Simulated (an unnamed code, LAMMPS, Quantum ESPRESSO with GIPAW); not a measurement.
# Si6Al2H4O17: predicting 17O, 1H and 27Al parameters site by site

The model is a hydrous aluminosilicate glass of 29 atoms, Si6Al2H4O17, relaxed by DFT.

| atom | surroundings | further | mean bond (Å) | bridge angle (°) |
| --- | --- | --- | --- | --- |
| Al7 | Al[4] | next 4 Si | 1.780 | 127 |
| Al8 | Al[4] | next 4 Si | 1.764 | 139 |
| H9 | H on an Al-O-Si bridge | next anion at 1.67 Å | 1.022 | - |
| H10 | H of Si-OH | next anion at 1.88 Å | 0.984 | - |
| H11 | H of Si-OH | next anion at 2.21 Å | 0.980 | - |
| H12 | H on an Al-O-Si bridge | next anion at 1.74 Å | 1.013 | - |
| O13 | Si-OH | - | 1.678 | - |
| O14 | bridging Si-O-Si | - | 1.626 | 153 |
| O15 | bridging Al-O-Si | - | 1.646 | 137 |
| O16 | bridging Si-O-Si | - | 1.635 | 136 |
| O17 | bridging Al-O-Si | - | 1.688 | 134 |
| O18 | bridging Si-O-Si | - | 1.656 | 128 |
| O19 | bridging Si-O-Si | - | 1.627 | 142 |
| O20 | bridging Al-O-Si | - | 1.728 | 128 |
| O21 | bridging Al-O-Si | - | 1.691 | 125 |
| O22 | Si-OH | - | 1.627 | - |
| O23 | bridging Al-O-Si | - | 1.648 | 167 |
| O24 | bridging Al-O-Si | - | 1.689 | 119 |
| O25 | bridging Al-OH-Si | - | 1.792 | 125 |
| O26 | bridging Si-O-Si | - | 1.643 | 129 |
| O27 | bridging Si-O-Si | - | 1.623 | 134 |
| O28 | bridging Si-O-Si | - | 1.622 | 147 |
| O29 | bridging Al-OH-Si | - | 1.765 | 125 |

**Question.** What NMR parameters does DFT with PBE give for these sites (GIPAW shieldings, PAW field gradients)?

Reference lines, from the same functional and files: 17O: δ = (263.5 − σ) / 1.182, zero at liquid water, fitted to 7 measured sites in Al2O3, Li2SO4·H2O, MgO, Na2Si2O5 and SiO2, with a scatter of 5.0 ppm (standard error over the points kept); 27Al: δ = (560.1 − σ) / 0.902, zero at aqueous Al3+, fitted to 7 measured sites in Al2O3, Al2PO4(OH)3, Al2SiO5, AlOOH, AlPO4 and Na2Al2B2O7, with a scatter of 4.0 ppm (standard error over the points kept). Those crystals were relaxed in atoms and cell by the unnamed code on the PAW set used for this model (soft_1). The σ that goes into the lines is σ_iso plus the shape term of a spherical sample, 7.7 ppm here. No line is used for 1H: its fit to 5 measured sites scatters by 1.0 ppm, over our bar.

σ_iso holds no macroscopic shape term. C_Q is for 17O, 2H and 27Al.

| atom | σ_iso (ppm) | span (ppm) | δ_iso (ppm) | C_Q (MHz) | η_Q |
| --- | --- | --- | --- | --- | --- |
| Al7 | 493.7 | 28.6 | 65.0 | 7.81 | 0.19 |
| Al8 | 501.2 | 92.4 | 56.7 | -12.53 | 0.84 |
| H9 | 11.55 | 31.9 | - | 0.159 | 0.18 |
| H10 | 17.47 | 27.8 | - | 0.248 | 0.07 |
| H11 | 18.22 | 21.6 | - | 0.264 | 0.08 |
| H12 | 12.60 | 28.5 | - | 0.179 | 0.14 |
| O13 | 229.6 | 53.6 | 22.2 | -7.50 | 0.96 |
| O14 | 203.0 | 86.9 | 44.7 | -6.37 | 0.07 |
| O15 | 213.0 | 66.9 | 36.2 | -3.92 | 0.28 |
| O16 | 194.1 | 68.6 | 52.2 | -5.57 | 0.35 |
| O17 | 213.1 | 56.9 | 36.1 | -4.54 | 0.27 |
| O18 | 176.3 | 46.1 | 67.3 | -5.59 | 0.48 |
| O19 | 193.6 | 63.0 | 52.6 | -5.91 | 0.27 |
| O20 | 193.5 | 39.5 | 52.7 | 4.26 | 0.97 |
| O21 | 206.3 | 43.4 | 41.9 | -3.97 | 0.48 |
| O22 | 231.4 | 55.4 | 20.6 | -7.44 | 0.61 |
| O23 | 223.6 | 80.2 | 27.3 | -5.44 | 0.09 |
| O24 | 198.9 | 53.7 | 48.2 | -4.34 | 0.67 |
| O25 | 214.7 | 39.5 | 34.8 | 7.51 | 0.60 |
| O26 | 186.0 | 55.3 | 59.1 | -5.97 | 0.38 |
| O27 | 202.0 | 52.9 | 45.5 | -6.02 | 0.41 |
| O28 | 200.6 | 74.5 | 46.7 | -6.07 | 0.16 |
| O29 | 212.0 | 43.0 | 37.0 | 7.12 | 0.68 |

Al-O-Si bridges have a mean P_Q of 4.6 MHz and Si-O-Si bridges 6.0 MHz, the drop that parts them in ¹⁷O MQMAS. The shorter a proton's hydrogen bond, the less it is shielded (correlation +0.87 over 4 atoms). Over the 7 sites of class bridging Si-O-Si, δ_iso falls with the mean bridging angle, by 0.66 ppm for each degree (correlation -0.75; few points, so a rough guide). A cell this small, quenched at 10 K/ps, samples local units but gives no reliable shares of them. Strain and the lack of motion tend to raise the couplings of tetrahedral and modifier sites above measured ones. The protons were placed by hand on the quenched network, so some sit on bridging oxygens, where a real glass might have hydrolysed the bridge. In tests on four oxide crystals this set-up gave field gradients 4 to 9 % above those of a second PAW code at oxygen, and 6 % below at Al in corundum. Shieldings of H without the shape term lie 7.7 ppm below those of a spherical sample. Hydrogen's values are less sure: it is a fixed classical nucleus here, and the bulk susceptibility matters on its narrow scale. The k mesh (2×2×2, shifted) is coarse and was not converged for this cell.

Wall times in the study that this comes from, which may hold more runs than are used here (PBE, Al2Si6H4O17, 29 atoms, k-mesh 2×2×2), on shared hosts:

| program | run | cutoff | hardware | wall time |
| --- | --- | --- | --- | --- |
| unnamed code | SCF and fields at the nuclei | 420 eV | 4 threads of Arm Neoverse V1 | 7.8 s |

Each time is that of one step. Some steps read the files of earlier runs, which need not all be listed here.

[Hosts, paths, dates, database ids (printed as entryN), source tags and the programs' standing remarks are cut or masked in the printed files.]

[Where a shifted k mesh is named, it is that of the shielding runs; field gradients and relaxations by the unnamed code can have run on the unshifted mesh.]

[This study's Quantum ESPRESSO runs used a patched development version (8.0dev).]
